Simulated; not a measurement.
# Pulling apart: 1,4-phenylene with amine ends, between Au (111) faces with adatoms, part 4 of 6

When does the contact break, and what does it conduct before?

DFT PBE, plane waves, PAW; relaxation of a junction, electrodes held but for their tips (the session's first sound run).

So far, conductance of the junction (G₀): step 3 (transmission, displacement -1.2 Å) 0.0440; step 5 (displacement -0.6 Å) 0.0427; step 7 (displacement 0 Å) 0.0154.

## (8) Relaxation of the scattering region, displacement 0.5 Å

This step: DFT PBE, plane waves, PAW; relaxation of a junction, electrodes held but for their tips.

The electrodes are moved to a displacement of 0.5 Å, starting from the last relaxed geometry, with the added length put in thirds behind each tip atom and into one gap between the tips; the free atoms then relax.

The cell differs from the one that the last finished run ended in (c 21.856 → 22.356 Å).

Input file input.yaml:

```yaml
crystal:
  lattice:
    - [8.8246926292, 0.0, 0.0]
    - [4.4123463146, 7.6424079975, 0.0]
    - [0.0, 0.0, 22.3561017437]
  atoms:
    - { symbol: Au, position: [0.833333333, 0.833333333, 0.0] }
    - { symbol: Au, position: [0.833333333, 0.166666667, 0.0] }
    - { symbol: Au, position: [0.833333333, 0.5, 0.0] }
    - { symbol: Au, position: [0.166666667, 0.833333333, 0.0] }
    - { symbol: Au, position: [0.166666667, 0.166666667, 0.0] }
    - { symbol: Au, position: [0.166666667, 0.5, 0.0] }
    - { symbol: Au, position: [0.5, 0.833333333, 0.0] }
    - { symbol: Au, position: [0.5, 0.166666667, 0.0] }
    - { symbol: Au, position: [0.5, 0.5, 0.0] }
    - { symbol: Au, position: [0.944444444, 0.944444444, 0.107432733] }
    - { symbol: Au, position: [0.944444444, 0.277777778, 0.107432733] }
    - { symbol: Au, position: [0.944444444, 0.611111111, 0.107432733] }
    - { symbol: Au, position: [0.277777778, 0.944444444, 0.107432733] }
    - { symbol: Au, position: [0.277777778, 0.277777778, 0.107432733] }
    - { symbol: Au, position: [0.277777778, 0.611111111, 0.107432733] }
    - { symbol: Au, position: [0.611111111, 0.944444444, 0.107432733] }
    - { symbol: Au, position: [0.611111111, 0.277777778, 0.107432733] }
    - { symbol: Au, position: [0.611111111, 0.611111111, 0.107432733] }
    - { symbol: Au, position: [0.055555556, 0.055555556, 0.214865467] }
    - { symbol: Au, position: [0.055555556, 0.388888889, 0.214865467] }
    - { symbol: Au, position: [0.055555556, 0.722222222, 0.214865467] }
    - { symbol: Au, position: [0.388888889, 0.055555556, 0.214865467] }
    - { symbol: Au, position: [0.388888889, 0.388888889, 0.214865467] }
    - { symbol: Au, position: [0.388888889, 0.722222222, 0.214865467] }
    - { symbol: Au, position: [0.722222222, 0.055555556, 0.214865467] }
    - { symbol: Au, position: [0.722222222, 0.388888889, 0.214865467] }
    - { symbol: Au, position: [0.722222222, 0.722222222, 0.214865467] }
    - { symbol: Au, position: [0.493846649, 0.512304253, 0.319944383] }
    - { symbol: "N", position: [0.546776875, 0.406131536, 0.415275711] }
    - { symbol: C, position: [0.488182427, 0.523223128, 0.465868794] }
    - { symbol: C, position: [0.595301699, 0.582007411, 0.490376022] }
    - { symbol: C, position: [0.536623768, 0.70006165, 0.537725658] }
    - { symbol: C, position: [0.366591971, 0.766229461, 0.561405234] }
    - { symbol: C, position: [0.262514828, 0.700548759, 0.537541402] }
    - { symbol: C, position: [0.321983374, 0.582488233, 0.490197659] }
    - { symbol: "N", position: [0.299429545, 0.900540686, 0.60298999] }
    - { symbol: H, position: [0.679651408, 0.326875493, 0.415693149] }
    - { symbol: H, position: [0.493045549, 0.326973102, 0.415638093] }
    - { symbol: H, position: [0.726227247, 0.535364837, 0.472308788] }
    - { symbol: H, position: [0.621608285, 0.745226068, 0.556120605] }
    - { symbol: H, position: [0.132146239, 0.746081791, 0.555797635] }
    - { symbol: H, position: [0.23754218, 0.536228903, 0.471984709] }
    - { symbol: H, position: [0.388228456, 0.913075136, 0.635784756] }
    - { symbol: H, position: [0.197802387, 0.913349539, 0.635675957] }
    - { symbol: Au, position: [0.5011425, 0.497745465, 0.681074031] }
    - { symbol: Au, position: [0.277777778, 0.277777778, 0.785134533] }
    - { symbol: Au, position: [0.277777778, 0.611111111, 0.785134533] }
    - { symbol: Au, position: [0.277777778, 0.944444444, 0.785134533] }
    - { symbol: Au, position: [0.611111111, 0.277777778, 0.785134533] }
    - { symbol: Au, position: [0.611111111, 0.611111111, 0.785134533] }
    - { symbol: Au, position: [0.611111111, 0.944444444, 0.785134533] }
    - { symbol: Au, position: [0.944444444, 0.277777778, 0.785134533] }
    - { symbol: Au, position: [0.944444444, 0.611111111, 0.785134533] }
    - { symbol: Au, position: [0.944444444, 0.944444444, 0.785134533] }
    - { symbol: Au, position: [0.388888889, 0.388888889, 0.892567267] }
    - { symbol: Au, position: [0.388888889, 0.722222222, 0.892567267] }
    - { symbol: Au, position: [0.388888889, 0.055555556, 0.892567267] }
    - { symbol: Au, position: [0.722222222, 0.388888889, 0.892567267] }
    - { symbol: Au, position: [0.722222222, 0.722222222, 0.892567267] }
    - { symbol: Au, position: [0.722222222, 0.055555556, 0.892567267] }
    - { symbol: Au, position: [0.055555556, 0.388888889, 0.892567267] }
    - { symbol: Au, position: [0.055555556, 0.722222222, 0.892567267] }
    - { symbol: Au, position: [0.055555556, 0.055555556, 0.892567267] }
kpoints:
  mp_grid: { grid: [2, 2, 1] }
scf:
  occupations: { method: fermi_dirac, width: 0.1 }
hamiltonian:
  xc: pbe
relax:
  constraints:
    - { sites: [0, 1, 2, 3, 4, 5, 6, 7, 8, 9, 10, 11, 12, 13, 14, 15, 16, 17, 18, 19, 20, 21, 22, 23, 24, 25, 26, 45, 46, 47, 48, 49, 50, 51, 52, 53, 54, 55, 56, 57, 58, 59, 60, 61, 62] }
  f_tol: 0.05
  max_steps: 45
```

On the command line:

```
$ dft run input.yaml --threads 16 --pin off --max-ram 61440MiB --backend cuda --events-out ev --progress --plain --runs-dir out --max-vram 78GiB
```

Numbers of over 12 decimals in the logs are rounded to 6 here.

What it wrote:

```text
[...]
Crystal: 63 atoms, lattice volume = 1507.738 Å³
Basis set: ecut = 420 eV, 29457 PW (Γ), exchange–correlation on 120×120×300 points (8 copies of the dense FFT grid, shifted against one another)
Bands: 561, of which v1, the nominal top of the filled ones, is band 468 counted from 1 (467 counted from 0)
Symmetry: 1 space group operations
[...]
k-points: 4
[...]
- { symbol: H, position: [0.620922, 0.746294, 0.549695] }
    - { symbol: H, position: [0.131490, 0.747436, 0.549274] }
    - { symbol: H, position: [0.233175, 0.544838, 0.463437] }
    - { symbol: H, position: [0.398966, 0.891426, 0.627340] }
    - { symbol: H, position: [0.208327, 0.891841, 0.627181] }
[...]
- { symbol: Au, position: [0.722222222, 0.055556, 0.892567267] }
    - { symbol: Au, position: [0.055556, 0.388889, 0.892567267] }
    - { symbol: Au, position: [0.055556, 0.722222222, 0.892567267] }
    - { symbol: Au, position: [0.055555556, 0.055556, 0.892567267] }
[key lines of the parts left out:]
SCF converged after 8 iterations
```

Elapsed: 7.4 s, on 1 × NVIDIA GB200 with 16 threads of Arm Neoverse V2, shared host; peak memory 1.6 GiB.

Step by step:

| step | energy less that of the first step (eV) | largest force component (eV/Å) |
| --- | --- | --- |
| 1 | 0.0000 | 4.5828 |
| 2 | -0.5217 | 2.1047 |
| 3 | -0.5967 | 0.4557 |
| 4 | -0.6110 | 0.1801 |
| 5 | -0.6145 | 0.0956 |
| 6 | -0.6152 | 0.0205 |

The atoms that moved most (Å):

| atom | dx | dy | dz | length |
| --- | --- | --- | --- | --- |
| H44 | -0.002 | -0.164 | -0.190 | 0.251 |
| H43 | -0.001 | -0.165 | -0.189 | 0.251 |
| H42 | -0.001 | 0.066 | -0.191 | 0.202 |
| H39 | 0.000 | 0.064 | -0.189 | 0.199 |
| C35 | 0.000 | 0.050 | -0.178 | 0.185 |
| C30 | 0.000 | 0.051 | -0.178 | 0.185 |
| C31 | 0.000 | 0.049 | -0.177 | 0.184 |
| N29 | 0.000 | 0.041 | -0.173 | 0.178 |

The largest force component on a free atom ends at 0.020 eV/Å, under the limit of 0.05. 

## (9) The open system, displacement 0.5 Å

This step: DFT PBE, plane waves, PAW; transmission of a junction between electrodes.

The transmission is computed for this geometry in the same way.

input.yaml, as its differences from that of step 8:

```diff
@@ -33,20 +33,20 @@
     - { symbol: Au, position: [0.722222222, 0.722222222, 0.214865467] }
-    - { symbol: Au, position: [0.493846649, 0.512304253, 0.319944383] }
-    - { symbol: "N", position: [0.546776875, 0.406131536, 0.415275711] }
-    - { symbol: C, position: [0.488182427, 0.523223128, 0.465868794] }
-    - { symbol: C, position: [0.595301699, 0.582007411, 0.490376022] }
-    - { symbol: C, position: [0.536623768, 0.70006165, 0.537725658] }
-    - { symbol: C, position: [0.366591971, 0.766229461, 0.561405234] }
-    - { symbol: C, position: [0.262514828, 0.700548759, 0.537541402] }
-    - { symbol: C, position: [0.321983374, 0.582488233, 0.490197659] }
-    - { symbol: "N", position: [0.299429545, 0.900540686, 0.60298999] }
-    - { symbol: H, position: [0.679651408, 0.326875493, 0.415693149] }
-    - { symbol: H, position: [0.493045549, 0.326973102, 0.415638093] }
-    - { symbol: H, position: [0.726227247, 0.535364837, 0.472308788] }
-    - { symbol: H, position: [0.621608285, 0.745226068, 0.556120605] }
-    - { symbol: H, position: [0.132146239, 0.746081791, 0.555797635] }
-    - { symbol: H, position: [0.23754218, 0.536228903, 0.471984709] }
-    - { symbol: H, position: [0.388228456, 0.913075136, 0.635784756] }
-    - { symbol: H, position: [0.197802387, 0.913349539, 0.635675957] }
-    - { symbol: Au, position: [0.5011425, 0.497745465, 0.681074031] }
+    - { symbol: Au, position: [0.4934486702, 0.5131038525, 0.3123384371] }
+    - { symbol: "N", position: [0.544054663, 0.4115416372, 0.4075218479] }
+    - { symbol: C, position: [0.4847864019, 0.5299528717, 0.4579208534] }
+    - { symbol: C, position: [0.5920607449, 0.5884255298, 0.4824517556] }
+    - { symbol: C, position: [0.5350218192, 0.7028445685, 0.530840699] }
+    - { symbol: C, position: [0.3678232442, 0.7636174828, 0.5559061433] }
+    - { symbol: C, position: [0.2611449507, 0.7034836261, 0.5306044985] }
+    - { symbol: C, position: [0.3186505176, 0.5890719152, 0.4822154266] }
+    - { symbol: "N", position: [0.3066203319, 0.8859386743, 0.6017657448] }
+    - { symbol: H, position: [0.6768744676, 0.3321001144, 0.4086246687] }
+    - { symbol: H, position: [0.4905731796, 0.332186139, 0.4085623911] }
+    - { symbol: H, position: [0.7220805455, 0.5436765006, 0.4638636798] }
+    - { symbol: H, position: [0.6209219418, 0.7462937936, 0.5496950037] }
+    - { symbol: H, position: [0.131490229, 0.7474356918, 0.5492743851] }
+    - { symbol: H, position: [0.2331745737, 0.544837574, 0.4634372901] }
+    - { symbol: H, position: [0.3989660998, 0.8914258838, 0.6273396923] }
+    - { symbol: H, position: [0.2083270604, 0.8918408404, 0.6271806521] }
+    - { symbol: Au, position: [0.5004513755, 0.4991066233, 0.6888288244] }
     - { symbol: Au, position: [0.277777778, 0.277777778, 0.785134533] }
@@ -70,3 +70,3 @@
 kpoints:
-  mp_grid: { grid: [2, 2, 1] }
+  mp_grid: { grid: [4, 4, 1] }
 scf:
@@ -75,6 +75,10 @@
   xc: pbe
-relax:
-  constraints:
-    - { sites: [0, 1, 2, 3, 4, 5, 6, 7, 8, 9, 10, 11, 12, 13, 14, 15, 16, 17, 18, 19, 20, 21, 22, 23, 24, 25, 26, 45, 46, 47, 48, 49, 50, 51, 52, 53, 54, 55, 56, 57, 58, 59, 60, 61, 62] }
-  f_tol: 0.05
-  max_steps: 45
+output:
+  transmission:
+    leads: [[54, 8]]
+    e_range: [-0.42, 0.42]
+    de: 0.035
+    kmesh: [4, 4]
+  write_potential: true
+  write_density: true
+  volumetric_format: npy
```

What it wrote:

```text
[...]
Crystal: 63 atoms, lattice volume = 1507.738 Å³
Basis set: ecut = 420 eV, 29457 PW (Γ)
Bands: 561, of which v1, the nominal top of the filled ones, is band 468 counted from 1 (467 counted from 0)
Symmetry: 1 space group operations
[...]
k-points: 10 of 16 (time reversal used)
[...]
transmission: 297 of 330 steps passed
[...]
SCF converged after 9 iterations
[...]
--- Transmission ---
  basis      : 595 plane waves across, 33 finite elements along
  points     : 10, standing for a mesh of 4 x 4
  on the GPU : 10 of these points
[...]
filled         : 45.1 meV under the level at which it is neutral
    channels       : 7.687500e0 a spin
[...]
junction   : crystal 0 to crystal 0, 0.50 to 20.46 Å
    transmission   : 3.221631e-3 a spin
[...]
resistance     : 2.6326e0 Ω µm² beyond half of each lead's own
```

Elapsed: 2.4 min, on 1 × NVIDIA GB200 with 16 threads; peak memory 9.1 GiB; 19 min of CPU time.

The transmission, one spin by energy, zero at the Fermi level:

| energy (eV) | transmission, one spin |
| --- | --- |
| -0.420 | 0.00939 |
| -0.385 | 0.00839 |
| -0.350 | 0.00696 |
| -0.315 | 0.00571 |
| -0.245 | 0.00471 |
| -0.210 | 0.00435 |
| -0.175 | 0.00491 |
| -0.140 | 0.00387 |
| -0.105 | 0.00368 |
| -0.070 | 0.00381 |
| -0.035 | 0.00340 |
| 0.000 | 0.00322 |
| 0.035 | 0.00310 |
| 0.070 | 0.00309 |
| 0.105 | 0.00311 |
| 0.140 | 0.00299 |
| 0.175 | 0.003 |
| 0.210 | 0.00304 |
| 0.245 | 0.00327 |
| 0.315 | 0.00213 |
| 0.350 | 0.00173 |
| 0.385 | 0.00156 |
| 0.420 | 0.00149 |

The conductance is 0.00330 G₀. The conductance is 0.21 times that of the last run that gave one. The lead's Hamiltonian steps by 45.3 meV, which the program calls too much for a lead. The largest term of the program's error estimate is 68 %, from the steps of its leads' Hamiltonians or their offsets.

## (10) Relaxation of the scattering region, displacement 1 Å

This step: DFT PBE, plane waves, PAW; relaxation of a junction, electrodes held but for their tips.

The electrodes are moved to a displacement of 1.0 Å, starting from the last relaxed geometry, with the added length put in thirds behind each tip atom and into one gap between the tips; the free atoms then relax.

The cell differs from the one that the last finished run ended in (c 22.356 → 22.856 Å).

Input file input.yaml:

```yaml
crystal:
  lattice:
    - [8.8246926292, 0.0, 0.0]
    - [4.4123463146, 7.6424079975, 0.0]
    - [0.0, 0.0, 22.8561017437]
  atoms:
    - { symbol: Au, position: [0.833333333, 0.833333333, 0.0] }
    - { symbol: Au, position: [0.833333333, 0.166666667, 0.0] }
    - { symbol: Au, position: [0.833333333, 0.5, 0.0] }
    - { symbol: Au, position: [0.166666667, 0.833333333, 0.0] }
    - { symbol: Au, position: [0.166666667, 0.166666667, 0.0] }
    - { symbol: Au, position: [0.166666667, 0.5, 0.0] }
    - { symbol: Au, position: [0.5, 0.833333333, 0.0] }
    - { symbol: Au, position: [0.5, 0.166666667, 0.0] }
    - { symbol: Au, position: [0.5, 0.5, 0.0] }
    - { symbol: Au, position: [0.944444444, 0.944444444, 0.105082535] }
    - { symbol: Au, position: [0.944444444, 0.277777778, 0.105082535] }
    - { symbol: Au, position: [0.944444444, 0.611111111, 0.105082535] }
    - { symbol: Au, position: [0.277777778, 0.944444444, 0.105082535] }
    - { symbol: Au, position: [0.277777778, 0.277777778, 0.105082535] }
    - { symbol: Au, position: [0.277777778, 0.611111111, 0.105082535] }
    - { symbol: Au, position: [0.611111111, 0.944444444, 0.105082535] }
    - { symbol: Au, position: [0.611111111, 0.277777778, 0.105082535] }
    - { symbol: Au, position: [0.611111111, 0.611111111, 0.105082535] }
    - { symbol: Au, position: [0.055555556, 0.055555556, 0.210165071] }
    - { symbol: Au, position: [0.055555556, 0.388888889, 0.210165071] }
    - { symbol: Au, position: [0.055555556, 0.722222222, 0.210165071] }
    - { symbol: Au, position: [0.388888889, 0.055555556, 0.210165071] }
    - { symbol: Au, position: [0.388888889, 0.388888889, 0.210165071] }
    - { symbol: Au, position: [0.388888889, 0.722222222, 0.210165071] }
    - { symbol: Au, position: [0.722222222, 0.055555556, 0.210165071] }
    - { symbol: Au, position: [0.722222222, 0.388888889, 0.210165071] }
    - { symbol: Au, position: [0.722222222, 0.722222222, 0.210165071] }
    - { symbol: Au, position: [0.49344867, 0.513103853, 0.312797721] }
    - { symbol: "N", position: [0.544054663, 0.411541637, 0.4058989] }
    - { symbol: C, position: [0.484786402, 0.529952872, 0.455195377] }
    - { symbol: C, position: [0.592060745, 0.58842553, 0.479189642] }
    - { symbol: C, position: [0.535021819, 0.702844569, 0.526520029] }
    - { symbol: C, position: [0.367823244, 0.763617483, 0.551037141] }
    - { symbol: C, position: [0.261144951, 0.703483626, 0.526288995] }
    - { symbol: C, position: [0.318650518, 0.589071915, 0.478958482] }
    - { symbol: "N", position: [0.306620332, 0.885938674, 0.595893518] }
    - { symbol: H, position: [0.676874468, 0.332100114, 0.406977596] }
    - { symbol: H, position: [0.49057318, 0.332186139, 0.406916681] }
    - { symbol: H, position: [0.722080545, 0.543676501, 0.461008198] }
    - { symbol: H, position: [0.620921942, 0.746293794, 0.544961877] }
    - { symbol: H, position: [0.131490229, 0.747435692, 0.544550459] }
    - { symbol: H, position: [0.233174574, 0.544837574, 0.460591136] }
    - { symbol: H, position: [0.3989661, 0.891425884, 0.628200009] }
    - { symbol: H, position: [0.20832706, 0.89184084, 0.628044448] }
    - { symbol: Au, position: [0.500451376, 0.499106623, 0.688344005] }
    - { symbol: Au, position: [0.277777778, 0.277777778, 0.789834929] }
    - { symbol: Au, position: [0.277777778, 0.611111111, 0.789834929] }
    - { symbol: Au, position: [0.277777778, 0.944444444, 0.789834929] }
    - { symbol: Au, position: [0.611111111, 0.277777778, 0.789834929] }
    - { symbol: Au, position: [0.611111111, 0.611111111, 0.789834929] }
    - { symbol: Au, position: [0.611111111, 0.944444444, 0.789834929] }
    - { symbol: Au, position: [0.944444444, 0.277777778, 0.789834929] }
    - { symbol: Au, position: [0.944444444, 0.611111111, 0.789834929] }
    - { symbol: Au, position: [0.944444444, 0.944444444, 0.789834929] }
    - { symbol: Au, position: [0.388888889, 0.388888889, 0.894917465] }
    - { symbol: Au, position: [0.388888889, 0.722222222, 0.894917465] }
    - { symbol: Au, position: [0.388888889, 0.055555556, 0.894917465] }
    - { symbol: Au, position: [0.722222222, 0.388888889, 0.894917465] }
    - { symbol: Au, position: [0.722222222, 0.722222222, 0.894917465] }
    - { symbol: Au, position: [0.722222222, 0.055555556, 0.894917465] }
    - { symbol: Au, position: [0.055555556, 0.388888889, 0.894917465] }
    - { symbol: Au, position: [0.055555556, 0.722222222, 0.894917465] }
    - { symbol: Au, position: [0.055555556, 0.055555556, 0.894917465] }
kpoints:
  mp_grid: { grid: [2, 2, 1] }
scf:
  occupations: { method: fermi_dirac, width: 0.1 }
hamiltonian:
  xc: pbe
relax:
  constraints:
    - { sites: [0, 1, 2, 3, 4, 5, 6, 7, 8, 9, 10, 11, 12, 13, 14, 15, 16, 17, 18, 19, 20, 21, 22, 23, 24, 25, 26, 45, 46, 47, 48, 49, 50, 51, 52, 53, 54, 55, 56, 57, 58, 59, 60, 61, 62] }
  f_tol: 0.05
  max_steps: 45
```

What it wrote:

```text
[...]
Crystal: 63 atoms, lattice volume = 1541.459 Å³
Basis set: ecut = 420 eV, 30071 PW (Γ), exchange–correlation on 120×120×320 points (8 copies of the dense FFT grid, shifted against one another)
Bands: 561, of which v1, the nominal top of the filled ones, is band 468 counted from 1 (467 counted from 0)
Symmetry: 1 space group operations
[...]
k-points: 4
[...]
- { symbol: H, position: [0.743002, 0.501821, 0.452766] }
    - { symbol: H, position: [0.654637, 0.679079, 0.543034] }
    - { symbol: H, position: [0.165039, 0.680610, 0.542668] }
    - { symbol: H, position: [0.253989, 0.503377, 0.452394] }
    - { symbol: H, position: [0.444212, 0.803229, 0.623716] }
    - { symbol: H, position: [0.251625, 0.803734, 0.623589] }
[...]
- { symbol: Au, position: [0.722222, 0.055555556, 0.894917] }
    - { symbol: Au, position: [0.055556, 0.388889, 0.894917] }
    - { symbol: Au, position: [0.055556, 0.722222, 0.894917] }
    - { symbol: Au, position: [0.055556, 0.055555556, 0.894917] }
[key lines of the parts left out:]
SCF converged after 4 iterations
```

Wall time 14 s (1 × NVIDIA GB200 with 16 threads); peak memory 1.6 GiB; 42 s of CPU time.

The largest force component on a free atom ends at 0.026 eV/Å, under the limit of 0.05. 

(Continued in part 5 of 6.)

[Logs are printed without paths, hosts, clocks, repeated set-up lines and the standing remarks that a program may print on its own settings, such as how far it seeks lower states.]

[Hosts, paths, dates, database ids (printed as entryN), source tags and the programs' standing remarks are cut or masked in the printed files.]
